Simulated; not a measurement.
The system is Al(110).

The cell holds 7 atoms: 7 Al. Cell: a = 4.050 Å, b = 2.864 Å, c = 26.591 Å, α = 90.0°, β = 90.0°, γ = 90.0°. Vacuum lies along c.

```xyz
7
Lattice="4.0500 0.0000 0.0000 0.0000 2.8638 0.0000 0.0000 0.0000 26.5913" Properties=species:S:1:pos:R:3
Al    0.0000    0.0000    9.0000
Al    2.0250    1.4319   10.4319
Al    0.0000    0.0000   11.8638
Al    2.0250    1.4319   13.2957
Al    0.0000    0.0000   14.7276
Al    2.0250    1.4319   16.1595
Al    0.0000    0.0000   17.5913
```

Level of theory: plane-wave DFT, PBE, built-in PAW. Settings: metal Al, face 110, setting cutoff 200 eV.

Running mean over 1.432 Å of the planar mean; the ramp of the sawtooth is left out.

**Question.** Give the electron's electrostatic potential energy less the Fermi level against z at this level of theory.

In the vacuum the potential turns flat, and its height over the Fermi level, 4.00 eV, is the work function of the face beside that plateau.

Table of electron's electrostatic potential energy less the Fermi level by z:

| z (Å) | electron's electrostatic potential energy less the Fermi level (eV) |
| --- | --- |
| 3.19 | 4.00 |
| 3.83 | 3.99 |
| 4.25 | 3.99 |
| 4.89 | 3.99 |
| 5.32 | 3.99 |
| 5.96 | 3.96 |
| 6.38 | 3.91 |
| 7.02 | 3.58 |
| 7.66 | 2.18 |
| 8.08 | 0.284 |
| 8.72 | -2.65 |
| 9.15 | -4.05 |
| 9.79 | -4.65 |
| 10.21 | -4.71 |
| 10.85 | -4.73 |
| 11.49 | -4.74 |
| 11.91 | -4.74 |
| 12.55 | -4.73 |
| 12.98 | -4.74 |
| 13.61 | -4.74 |
| 14.04 | -4.73 |
| 14.68 | -4.74 |
| 15.10 | -4.74 |
| 15.74 | -4.73 |
| 16.38 | -4.71 |
| 16.81 | -4.65 |
| 17.44 | -4.05 |
| 17.87 | -2.65 |
| 18.51 | 0.284 |
| 18.93 | 2.18 |
| 19.57 | 3.58 |
| 20.21 | 3.91 |
| 20.63 | 3.96 |
| 21.27 | 3.99 |
| 21.70 | 3.99 |
| 22.34 | 3.99 |
| 22.76 | 3.99 |
| 23.40 | 4.00 |

Measured cost of this study's runs, whether or not they are used above (PBE, Al, 7 atoms), all on 2 threads of Arm Neoverse N1, shared host:

| run | k-mesh | cutoff | runs | wall time |
| --- | --- | --- | --- | --- |
| SCF | 10×14×1 | 200 eV | 1 | 17 s |
| SCF | 10×14×1 | 300 eV | 1 | 28 s |
| SCF | 10×14×1 | 420 eV | 5 | 38 to 49 s each |
| SCF | 10×14×1 | 600 eV | 1 | 72 s |
| SCF | 2×2×1 | 420 eV | 1 | 4.2 s |
| SCF | 3×5×1 | 420 eV | 1 | 7.5 s |
| SCF | 7×9×1 | 420 eV | 1 | 19 s |
| SCF | 15×21×1 | 420 eV | 1 | 80 s |
| SCF (altered settings) | 10×14×1 | 200 eV | 1 | 23 s |

[Logs are printed without paths, hosts, clocks, repeated set-up lines and the standing remarks that a program may print on its own settings, such as how far it seeks lower states.]

[Hosts, paths, dates, database ids (printed as entryN), source tags and the programs' standing remarks are cut or masked in the printed files.]

[Maps of the electrostatic potential energy from the program leave out the sawtooth potential of an applied field or a dipole correction, so their vacuum need not be flat; planar profiles and work functions include it.]
